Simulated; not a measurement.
# InAs monolayer: modes against uniaxial strain along the armchair direction, normal to a, with the width clamped

Aim: how do the optical modes of InAs monolayer shift and split under this strain?

Program: an electronic-structure code. Level of theory: DFT PBE, scalar-relativistic, plane waves, PAW; PAW set soft_1. Results are calculated unless marked as measured.

## 1. Set-up

The cell holds 2 atoms: 1 In and 1 As. Cell: a = 4.360 Å, b = 4.360 Å, c = 25.000 Å, α = 90.0°, β = 90.0°, γ = 120.0°. Vacuum lies along c. The height across the vacuum is the one that the program set for its solve, not the one typed.

## 2. Relaxation

The cell and atoms are relaxed, since residual forces and stress would shift the frequencies. The program lengthens the typed cell of 20.0 Å along the normal to 25.0 Å, as its cut-off of the electrostatics needs, and moves no atom.

input.yaml

```yaml
crystal:
  lattice:
    - [4.36, 0.0, 0.0]
    - [-2.18, 3.77587, 0.0]
    - [0.0, 0.0, 20.0]
  atoms:
    - { symbol: In, position: [0.333333, 0.666667, 0.515] }
    - { symbol: As, position: [0.666667, 0.333333, 0.485] }
  periodic: [true, true, false]
kpoints:
  mp_grid: { grid: [9, 9, 1] }
hamiltonian:
  xc: pbe
  pseudopotentials: { kind: paw, paw: { folder: soft_1 } }
scf:
  occupations: { method: gaussian, width: 0.02 }
output:
  forces: true
  stress: true
  eigenvalues: true
  write_density: true
  write_potential: true
  elf: true
  volumetric_format: npy
relax:
  adjacent_minimum: "off"
  f_tol: 0.005
  max_steps: 80
  cell: { stress_2d_tol: 0.02 }
```

On the command line:

```bash
dft run input.yaml --threads 8 --pin off --max-ram 16384MiB --backend cpu --events-out ev --progress --plain --runs-dir out
```

Numbers of over 12 decimals in the logs are rounded to 6 here.

Log:

```text
Warning: crystal.periodic: the lattice vector that does not repeat stood 0.000° off the slab's normal, 20.000 Å along it as the deck builds it. The run solves the slab on a vector along the normal, 25.000 Å long, with every atom where it was (on the deck's vector they left 19.40 Å outside them, and the widest stretch free of ions among them is 0.60 Å). A fractional position that the run reports is one of the run's ce [...]
Warning: the atoms were moved onto the symmetric positions of the space group found under crystal.symmetry.tolerance 1.0e-5 (fractional; no operation is sought that the atoms, as they stand in a round, miss by more than twice it, and no atom is moved by as much as it), and the run uses the moved positions. Before a round's move an operation carried an atom to 4.36e-6 Å from where it should land, the largest such dist [...]
crystal.periodic: the lattice vector that does not repeat stood 0.000° off the slab's normal, 20.000 Å along it as the deck builds it. The run solves the slab on a vector along the normal, 25.000 Å long, with every atom where it was (on the deck's vector they left 19.40 Å outside them, and the widest stretch free of ions among them is 0.60 Å). A fractional position that the run reports is one of the run's cell, which [...]
Engine: dft, x86_64-unknown-linux-gnu
Pseudopotentials: kind: paw
Pseudopotential: In, paw, valence charge 13, recommended cutoff 420 eV (normal), soft_1/In.paw
Pseudopotential: As, paw, valence charge 15, recommended cutoff 420 eV (normal), soft_1/As.paw
Functional definition: PBE
  parameter kappa = 0.804
  parameter beta = 0.066725
  exchange = pbe_x(kappa = kappa, mu = beta*pi^2/3)
  correlation = pbe_c(beta = beta)
Crystal: 2 atoms, lattice volume = 411.570 Å³
Basis set: ecut = 420 eV, 8081 PW (Γ), exchange–correlation on 60×60×360 points (8 copies of the dense FFT grid, shifted against one another)
Bands: 18, of which v1, the nominal top of the filled ones, is band 14 counted from 1 (13 counted from 0)
Symmetry: 6 space group operations
Space group: P3m1 (ITA 156), of the structure as read, at distance tolerance 7.4e-5 Å
k-points: 12 of 81 (time reversal used)
Non-local potential: In, projectors of the file, l = 0: 2, l = 1: 2, l = 2: 2, l = 3: 1
Non-local potential: As, projectors of the file, l = 0: 2, l = 1: 2, l = 2: 3, l = 3: 1
PAW form: soft (Blöchl's): semilocal exchange-correlation on the pseudo side does not see the compensation charge
PAW one-centre angular grid: In, 590 points (default); XC on 64 Gauss nodes
PAW one-centre angular grid: As, 590 points (default); XC on 64 Gauss nodes
Initial density: superposition of atomic densities (neutral atoms: chi_scale 0, normalization atom)
Initial wavefunctions: pseudopotential atomic-orbital guess
Functional: x = pbe(κ = 0.804, μ = 0.219515), c = pbe(β = 0.066725)
SCF iter   1: F=—  HF=-10454.172411 eV  |F-HF|=—  |Δ(HF+E_count)|=         —  Δρ=1.26e-2  dr2=1.74e0  ethr=3.10e-3  ⟨swp⟩=9.8  Hψ=1540  notcnv=0
preconditioner: auto → Resta (q_TF=auto, 1.743 Å⁻¹)  ε∞=1.3  [insulator: Δε(μ)=0.942 eV  Ē_g=13.595 eV  σ=0.020 eV  W_gap=1.00  n_scr=42 (ndim 8)  ℏωp=7.8 eV  f_vac=0.786  D(μ)=0.00/eV (n_scr^D=0)  ε∞_Penn≈1.3  vacuum switching on, ρ_ref=1.3e-2 e/Å³]
SCF iter   2: F=—  HF=-10453.891751 eV  |F-HF|=—  |Δ(HF+E_count)|=   2.81e-1  Δρ=7.11e-3  dr2=8.76e-1  ethr=3.10e-3  ⟨swp⟩=4.5  Hψ=559  notcnv=0
SCF iter   3: F=—  HF=-10453.754984 eV  |F-HF|=—  |Δ(HF+E_count)|=   1.37e-1  Δρ=3.81e-3  dr2=1.24e-1  ethr=3.10e-3  ⟨swp⟩=4.4  Hψ=650  notcnv=0
SCF iter   4: F=—  HF=-10453.736766 eV  |F-HF|=—  |Δ(HF+E_count)|=   1.82e-2  Δρ=1.51e-3  dr2=1.04e-2  ethr=4.44e-4  ⟨swp⟩=4.2  Hψ=464  notcnv=0
SCF iter   5: F=—  HF=-10453.736612 eV  |F-HF|=—  |Δ(HF+E_count)|=   1.55e-4  Δρ=3.47e-4  dr2=3.64e-4  ethr=3.71e-5  ⟨swp⟩=4.3  Hψ=458  notcnv=0
SCF iter   6: F=—  HF=-10453.736739 eV  |F-HF|=—  |Δ(HF+E_count)|=   1.28e-4  Δρ=9.02e-5  dr2=4.96e-5  ethr=1.30e-6  ⟨swp⟩=2.9  Hψ=462  notcnv=0
SCF iter   7: F=—  HF=-10453.736760 eV  |F-HF|=—  |Δ(HF+E_count)|=   2.06e-5  Δρ=2.61e-5  dr2=2.11e-6  ethr=1.77e-7  ⟨swp⟩=2.6  Hψ=421  notcnv=0
SCF iter   8: F=—  HF=-10453.736761 eV  |F-HF|=—  |Δ(HF+E_count)|=   1.45e-6  Δρ=8.09e-6  dr2=3.00e-7  ethr=7.55e-9  ⟨swp⟩=2.9  Hψ=358  notcnv=0
iter 9 did not close the SCF: its close was put off until two iterations running show no level that it waits for move by more than its bar (scf_convergence_deferred on its scf_iter line)
SCF iter   9: F=-10453.736761 eV  HF=-10453.736761 eV  |F-HF|=3.65e-9  |Δ(HF+E_count)|=   1.14e-7  Δρ=8.58e-7  dr2=3.16e-9  ethr=3.57e-10  ⟨swp⟩=18.0  Hψ=2034  notcnv=0
iter 10 did not close the SCF: its close was put off until two iterations running show no level that it waits for move by more than its bar (scf_convergence_deferred on its scf_iter line)
SCF iter  10: F=-10453.736761 eV  HF=-10453.736761 eV  |F-HF|=6.13e-10  |Δ(HF+E_count)|=   4.93e-9  Δρ=3.65e-7  dr2=4.79e-10  ethr=1.13e-11  ⟨swp⟩=7.2  Hψ=1372  notcnv=0
SCF iter  11: F=-10453.736761 eV  HF=-10453.736761 eV  |F-HF|=6.91e-11  |Δ(HF+E_count)|=  8.06e-10  Δρ=9.39e-8  dr2=8.84e-11  ethr=1.71e-12  ⟨swp⟩=6.7  Hψ=1375  notcnv=0
SCF 1 converged in 11 iterations: F = -10453.736761 eV  dr2 = 8.84e-11
  greatest PAW one-centre occupation: 0.999 electrons in one spin orbital (limit 2), on the As atom at site 1 (counted from 0), in its partial waves of l = 2
relax step   1: F+E_penalty+E_count = -10453.73676148 eV  Δ(F+E_penalty+E_count) = +0.000e0 eV  max|allowed force component| = 1.260e-1 eV/Å  Δτ_max = 0.0000 Å  P = +0.182 N/m  Ω = 411.570 Å³  fix = [c, alpha, beta]  reactions: c +0.000 N/m  (11 SCF iters, dr2 threshold 1.00e-7 eV, accepted)
Crystal: 2 atoms, lattice volume = 411.273 Å³
Initial density: handed on by an earlier stage of this run
Initial wavefunctions: those handed on with the density
iter 1 solved again at ethr=9.03e-6 eV; its pass at ethr=3.10e-3 eV (dr2=2.53e-3 eV) is discarded
SCF iter   1: F=—  HF=-10453.740931 eV  |F-HF|=—  |Δ(HF+E_count)|=         —  Δρ=7.43e-4  dr2=2.45e-3  ethr=9.03e-6  ⟨swp⟩=3.0  Hψ=1558  notcnv=0
preconditioner: auto → Resta (q_TF=auto, 1.743 Å⁻¹)  ε∞=1.3  [insulator: Δε(μ)=0.818 eV  Ē_g=13.670 eV  σ=0.020 eV  W_gap=1.00  n_scr=42 (ndim 8)  ℏωp=7.8 eV  f_vac=0.800  D(μ)=0.00/eV (n_scr^D=0)  ε∞_Penn≈1.3  vacuum switching on, ρ_ref=1.4e-2 e/Å³]
SCF iter   2: F=—  HF=-10453.740177 eV  |F-HF|=—  |Δ(HF+E_count)|=   7.53e-4  Δρ=3.15e-4  dr2=3.07e-4  ethr=8.76e-6  ⟨swp⟩=2.2  Hψ=313  notcnv=0
SCF iter   3: F=—  HF=-10453.740126 eV  |F-HF|=—  |Δ(HF+E_count)|=   5.09e-5  Δρ=8.19e-5  dr2=1.12e-4  ethr=1.10e-6  ⟨swp⟩=3.8  Hψ=513  notcnv=0
SCF iter   4: F=—  HF=-10453.740141 eV  |F-HF|=—  |Δ(HF+E_count)|=   1.47e-5  Δρ=4.41e-5  dr2=3.79e-5  ethr=4.00e-7  ⟨swp⟩=2.8  Hψ=324  notcnv=0
SCF iter   5: F=—  HF=-10453.740136 eV  |F-HF|=—  |Δ(HF+E_count)|=   4.93e-6  Δρ=1.88e-5  dr2=8.98e-7  ethr=1.35e-7  ⟨swp⟩=2.4  Hψ=261  notcnv=0
SCF iter   6: F=-10453.740137 eV  HF=-10453.740137 eV  |F-HF|=7.21e-8  |Δ(HF+E_count)|=   5.44e-7  Δρ=4.44e-6  dr2=1.72e-7  ethr=7.14e-10  ⟨swp⟩=17.2  Hψ=2079  notcnv=0
SCF 2 converged in 6 iterations: F = -10453.740137 eV  dr2 = 1.72e-7
relax step   2: F+E_penalty+E_count = -10453.74013665 eV  Δ(F+E_penalty+E_count) = -3.375e-3 eV  max|allowed force component| = 3.845e-2 eV/Å  Δτ_max = 0.0367 Å  P = -0.018 N/m  Ω = 411.273 Å³  energy of the carried Pulay correction = +6.153e-6 eV  fix = [c, alpha, beta]  reactions: c -0.000 N/m  (6 SCF iters, dr2 threshold 2.00e-7 eV, accepted)
Crystal: 2 atoms, lattice volume = 411.638 Å³
iter 1 solved again at ethr=5.91e-7 eV; its pass at ethr=3.10e-3 eV (dr2=1.65e-4 eV) is discarded
SCF iter   1: F=—  HF=-10453.740471 eV  |F-HF|=—  |Δ(HF+E_count)|=         —  Δρ=1.84e-4  dr2=1.56e-4  ethr=5.91e-7  ⟨swp⟩=3.9  Hψ=1579  notcnv=0
preconditioner: auto → Resta (q_TF=auto, 1.743 Å⁻¹)  ε∞=1.3  [insulator: Δε(μ)=0.796 eV  Ē_g=13.648 eV  σ=0.020 eV  W_gap=1.00  n_scr=42 (ndim 8)  ℏωp=7.8 eV  f_vac=0.801  D(μ)=0.00/eV (n_scr^D=0)  ε∞_Penn≈1.3  vacuum switching on, ρ_ref=1.4e-2 e/Å³]
SCF iter   2: F=—  HF=-10453.740421 eV  |F-HF|=—  |Δ(HF+E_count)|=   4.98e-5  Δρ=8.15e-5  dr2=2.40e-5  ethr=5.57e-7  ⟨swp⟩=2.1  Hψ=269  notcnv=0
SCF iter   3: F=—  HF=-10453.740446 eV  |F-HF|=—  |Δ(HF+E_count)|=   2.54e-5  Δρ=3.15e-5  dr2=2.95e-5  ethr=8.56e-8  ⟨swp⟩=3.0  Hψ=402  notcnv=0
SCF iter   4: F=—  HF=-10453.740442 eV  |F-HF|=—  |Δ(HF+E_count)|=   4.72e-6  Δρ=1.08e-5  dr2=1.38e-6  ethr=8.56e-8  ⟨swp⟩=2.7  Hψ=282  notcnv=0
SCF iter   5: F=-10453.740442 eV  HF=-10453.740442 eV  |F-HF|=1.30e-8  |Δ(HF+E_count)|=   6.10e-8  Δρ=4.28e-6  dr2=5.58e-8  ethr=3.30e-10  ⟨swp⟩=14.5  Hψ=2264  notcnv=0
SCF 3 converged in 5 iterations: F = -10453.740442 eV  dr2 = 5.58e-8
relax step   3: F+E_penalty+E_count = -10453.74044165 eV  Δ(F+E_penalty+E_count) = -3.050e-4 eV  max|allowed force component| = 3.439e-3 eV/Å  Δτ_max = 0.0091 Å  P = +0.012 N/m  Ω = 411.638 Å³  energy of the carried Pulay correction = -1.411e-6 eV  fix = [c, alpha, beta]  reactions: c +0.000 N/m  (5 SCF iters, dr2 threshold 9.24e-8 eV, accepted)
Initial wavefunctions: pseudopotential atomic-orbital guess (no wavefunctions were taken with the density)
iter 1 solved again at ethr=1.69e-7 eV; its pass at ethr=3.10e-3 eV (dr2=4.73e-5 eV) is discarded
SCF iter   1: F=—  HF=-10453.740415 eV  |F-HF|=—  |Δ(HF+E_count)|=         —  Δρ=4.21e-6  dr2=5.45e-8  ethr=1.69e-7  ⟨swp⟩=5.9  Hψ=2439  notcnv=0
preconditioner: auto → Resta (q_TF=auto, 1.743 Å⁻¹)  ε∞=1.3  [insulator: Δε(μ)=0.789 eV  Ē_g=13.657 eV  σ=0.020 eV  W_gap=1.00  n_scr=42 (ndim 8)  ℏωp=7.8 eV  f_vac=0.801  D(μ)=0.00/eV (n_scr^D=0)  ε∞_Penn≈1.3  vacuum switching on, ρ_ref=1.4e-2 e/Å³]
SCF iter   2: F=—  HF=-10453.740442 eV  |F-HF|=—  |Δ(HF+E_count)|=   2.76e-5  Δρ=2.20e-6  dr2=2.28e-8  ethr=1.95e-10  ⟨swp⟩=3.8  Hψ=506  notcnv=0
SCF iter   3: F=—  HF=-10453.740442 eV  |F-HF|=—  |Δ(HF+E_count)|=   1.01e-8  Δρ=1.16e-6  dr2=2.35e-8  ethr=8.14e-11  ⟨swp⟩=3.1  Hψ=349  notcnv=0
SCF iter   4: F=—  HF=-10453.740442 eV  |F-HF|=—  |Δ(HF+E_count)|=  8.22e-10  Δρ=2.29e-7  dr2=4.35e-10  ethr=8.14e-11  ⟨swp⟩=2.6  Hψ=287  notcnv=0
SCF iter   5: F=—  HF=-10453.740442 eV  |F-HF|=—  |Δ(HF+E_count)|=  1.38e-10  Δρ=8.34e-8  dr2=2.54e-11  ethr=1.55e-12  ⟨swp⟩=3.6  Hψ=453  notcnv=0
SCF iter   6: F=-10453.740442 eV  HF=-10453.740442 eV  |F-HF|=3.64e-11  |Δ(HF+E_count)|=  3.64e-12  Δρ=1.90e-8  dr2=1.38e-12  ethr=1.00e-12  ⟨swp⟩=9.4  Hψ=1448  notcnv=0
SCF 4 converged in 6 iterations: F = -10453.740442 eV  dr2 = 1.38e-12
relax step   4: F+E_penalty+E_count = -10453.74044222 eV  Δ(F+E_penalty+E_count) = -5.636e-7 eV  max|allowed force component| = 3.365e-3 eV/Å  Δτ_max = 0.0000 Å  P = +0.011 N/m  Ω = 411.638 Å³  fix = [c, alpha, beta]  reactions: c +0.000 N/m  stress off target by 1.15e-2 N/m on what of the cell is left free  SCF on the basis re-selected at this cell (its energy is not comparable with the rows above)  (6 SCF iters)
basis re-selected at this cell: Δ(F+E_penalty+E_count) = -5.636e-7 eV, ΔP = -0.000 N/m vs the last step (what re-selecting the basis moved, of the pressure what is left beyond the Pulay correction that the steps carried, after the strain that the cell walked since its last selection, with what the two solves' SCF thresholds leave and, on support functions, any second-order correction that the steps lacked; it is no m [...]
SCF converged after 6 iterations
Free energy (F): -10453.740442 eV
Harris-Foulkes:  -10453.740442 eV  (|F-HF|=3.64e-11)
Internal energy: -10453.740442 eV  (E = F + TS)
E sigma→0 (E₀):  -10453.740442 eV
Fermi energy:    -4.644206 eV
--- Per-component energies (eV) ---
  E_band       = -655.766935
  E_kinetic    = 313.534470
  E_local      = -27311.407915  (includes V_loc(G=0)·N_el)
  E_nonlocal   = -66.465949
  E_hartree    = 13478.988596
  E_xc         = -212.018891
  E_vxc        = -161.151698  (∫ρ·V_xc dr)
  E_paw        = -6221.946369  (= ΣΔE_a)
  E_vpaw       = -388.253148  (= ΣTr[D̂ρ^β])
  E_aug_tail   = 0.000147  (compensation charges beyond the density's cutoff)
  E_ewald      = 9565.575470
  E_smearing   = -0.000000  (= −TS)
  E_closure    = -0.000000  (closes the sum)
  Σ components = -10453.740442   (vs F -10453.740442, Δ=0.00e0)
--- Forces (eV/Å), atoms counted from 1 ---
  atom   1  In     0.00000000    -0.00000000     0.00336475
  atom   2  As     0.00000000     0.00000000    -0.00336487
  max |Σ_I F_I| component: 1.21e-7 eV/Å
--- 2D stress c σ (N/m, compression-positive) ---
        0.011496       0.000000       0.000000
        0.000000       0.011496      -0.000000
        0.000000      -0.000000       0.000000
  P = ½ c Tr σ = 0.0115 N/m
--- Band table (eV; the first three rows and the last of 12) ---
  k-point 0: bands = [... 10 lower, -15.3744, -7.2609, -5.0486, -5.0486, -4.2496, -1.7943 (-1.7944°), -0.2458, -0.0642]
  k-point 1: bands = [... 10 lower, -15.2826, -7.4070, -5.8792, -5.2365, -3.3645, -1.6800 (-1.6800°), -0.3397, -0.1140]
  k-point 2: bands = [... 10 lower, -15.0250, -8.1999, -6.1619, -5.6391, -2.8154, -1.6670 (-1.6670°), -0.2312, 0.2615]
  k-point 11: bands = [... 10 lower, -14.1605, -10.0072, -7.5610, -5.0392, -3.2191, 0.0919, 0.6092, 1.1705]
  ° read free of the cell's end (the report's vacuum.weakly_bound_levels)
--- Relaxed structure (3 steps of the walk, 3 accepted, 1 SCFs on fresh bases) ---
  F+E_penalty+E_count = -10453.74044222 eV   max|allowed force component| = 3.365e-3 eV/Å   (the final SCF, on the basis selected at the relaxed cell)
  cell:  # Å, volume = 411.6379 Å³
    - [4.360360, 0.0, 0]
    - [-2.180180, 3.776183, 0]
    - [0, 0, 25.0]
  atoms:
    - { symbol: In, position: [0.333333, 0.666667, 0.413104] }
    - { symbol: As, position: [0.666667, 0.333333, 0.386896] }
```

The job ended after 4.3 s (8 threads of INTEL XEON PLATINUM 8581C at 2.30GHz (Emerald Rapids), shared host; peak memory 0.93 GiB).

Relaxation path:

```tsv
step	energy less that of the first step (eV)	largest force component (eV/Å)	volume (Å³)
1	0.0000	0.1260	411.57
2	-0.0034	0.0384	411.27
3	-0.0037	0.0034	411.64
4*	-0.0037	0.0034	411.64
```

Relaxation steps marked * repeat the geometry before them on a plane-wave basis chosen anew for their cell, so energy and pressure can jump there.

The run keeps the 6 symmetry operations that it works with, so distortions that break them were not tested.

```tsv
cell as run	before	after	change
a (Å)	4.360	4.360	+0.0 %
b (Å)	4.360	4.360	+0.0 %
```

The atoms that moved most (Å, along periodic axes as changes of fractional coordinates times the final cell, across vacuum about the mean position):

```tsv
atom	dx	dy	dz	length
In1	0.000	0.000	0.028	0.028
As2	0.000	0.000	-0.028	0.028
```

The relaxed structure:

```
In As
1.0
     4.36036    0.00000    0.00000
    -2.18018    3.77618    0.00000
     0.00000    0.00000   25.00000
In As
1 1
Direct
  0.33333 0.66667 0.41310
  0.66667 0.33333 0.38690
```

This step gave:

```
gap on the k-mesh : 0.7896 eV
area per atom     : 8.233 Å²
```

ELF in the ac plane at fractional y = 0.333, with atoms of As within 0.2 Å of it. It is the smooth field of the valence electrons, not physical close to the nuclei.

Ten even steps from '0' (0.00) to '9' (0.75), each cell a mean:
```
00000000000000
00000000000000
00000000000000
00000000000000
00000000000000
00000000000000
00000000000000
00000000000000
00000000000000
00000000000000
00000000000000
00000000111000
22222234444433
43334678777776
53234787323688
41113699999997
10000246787753
00000001111100
00000000000000
00000000000000
00000000000000
00000000000000
00000000000000
00000000000000
```
Columns run along a (4.4 Å), rows up along c (25.0 Å). Atoms in or near the plane, at fractional coordinates: As at (0.67, 0.39).

Electrostatic potential energy in the ac plane at fractional y = 0.333, with atoms of As within 0.2 Å of it. With pseudopotentials it is smooth inside the atoms' cores, unlike the true potential.

Ten even steps from '_' (-7.2 eV) to '@' (0.5 eV), each cell a mean:
```
@@@@@@@@@@@@@@@@@@@@@@@@@@@@
@@@@@@@@@@@@@@@@@@@@@@@@@@@@
@@@@@@@@@@@@@@@@@@@@@@@@@@@@
%%%%%%%%%%%%%%%%%%%%%%%%%%%%
%%%%%%%%%%%%%%%%%%%%%%%%%%%%
%%%%%%%%%%%%%%%%%%%%%%%%%%%%
%%%%%%%%%%%%%%%%%%%%%%%%%%%%
%%%%%%%%%%%%%%%%%%%%%%%%%%%%
%%%%%%%%%%%%%%%%%%%%%%%%%%%%
%%%%%%%%%%%%%%%%%%%%%%%%%%%%
%%%%%%%%%%%%%%%%%%%%%%%%%%%%
%%%%%%%%%%%%%%%%@@@@@@%%%%%%
%%########%%%%@@@@@@@@@@%%%%
++--::--==++++==------==++**
==--::----::____++##**..__..
%%%%%%%%%%##++::..::..::==**
@@@@@@@@@@@@@@@@@@@@@@@@@@@@
@@@@@@@@@@@@@@@@@@@@@@@@@@@@
@@@@@@@@@@@@@@@@@@@@@@@@@@@@
@@@@@@@@@@@@@@@@@@@@@@@@@@@@
@@@@@@@@@@@@@@@@@@@@@@@@@@@@
@@@@@@@@@@@@@@@@@@@@@@@@@@@@
@@@@@@@@@@@@@@@@@@@@@@@@@@@@
@@@@@@@@@@@@@@@@@@@@@@@@@@@@
```
Columns run along a (4.4 Å; values clipped at the 3rd and 97th percentile), rows up along c (25.0 Å). Atoms in or near the plane, at fractional coordinates: As at (0.67, 0.39).

Valence density in the ac plane at fractional y = 0.333, with atoms of As within 0.2 Å of it. It is the smooth field of the valence electrons, not physical close to the nuclei.

Values in e/Å³, 24 rows by 14 columns, each cell a mean:
```
 0  0  0  0  0  0  0  0  0  0  0  0  0  0
 0  0  0  0  0  0  0  0  0  0  0  0  0  0
 0  0  0  0  0  0  0  0  0  0  0  0  0  0
 0  0  0  0  0  0  0  0  0  0  0  0  0  0
 0  0  0  0  0  0  0  0  0  0  0  0  0  0
 0  0  0  0  0  0  0  0  0  0  0  0  0  0
 0  0  0  0  0  0  0  0  0  0  0  0  0  0
 0  0  0  0  0  0  0  0  0  0  0  0  0  0
 0  0  0  0  0  0  0  0  0  0  0  0  0  0
 0  0  0  0  0  0  0  0  0  0  0  0  0  0
 0  0  0  0  0  0  0  0  0  0  0  0  0  0
 0  0  0  0  0  0  0  0  0  0  0  0  0  0
 0  0  0  0  0  0  0  0  0  0  0  0  0  0
 0  0  0  0  0  0  0  0  0  0  0  0  0  0
 0  0  0  0  0  0  0  2  9 21 13  3  1  0
 0  0  0  0  0  0  0  0  1  1  1  0  0  0
 0  0  0  0  0  0  0  0  0  0  0  0  0  0
 0  0  0  0  0  0  0  0  0  0  0  0  0  0
 0  0  0  0  0  0  0  0  0  0  0  0  0  0
 0  0  0  0  0  0  0  0  0  0  0  0  0  0
 0  0  0  0  0  0  0  0  0  0  0  0  0  0
 0  0  0  0  0  0  0  0  0  0  0  0  0  0
 0  0  0  0  0  0  0  0  0  0  0  0  0  0
 0  0  0  0  0  0  0  0  0  0  0  0  0  0
```
Columns run along a (4.4 Å), rows up along c (25.0 Å). Atoms in or near the plane, at fractional coordinates: As at (0.67, 0.39).

(Part 1 of 3 ends here.)

[Logs are printed without paths, hosts, clocks, repeated set-up lines and the standing remarks that a program may print on its own settings, such as how far it seeks lower states.]

[Hosts, paths, dates, database ids (printed as entryN), source tags and the programs' standing remarks are cut or masked in the printed files.]
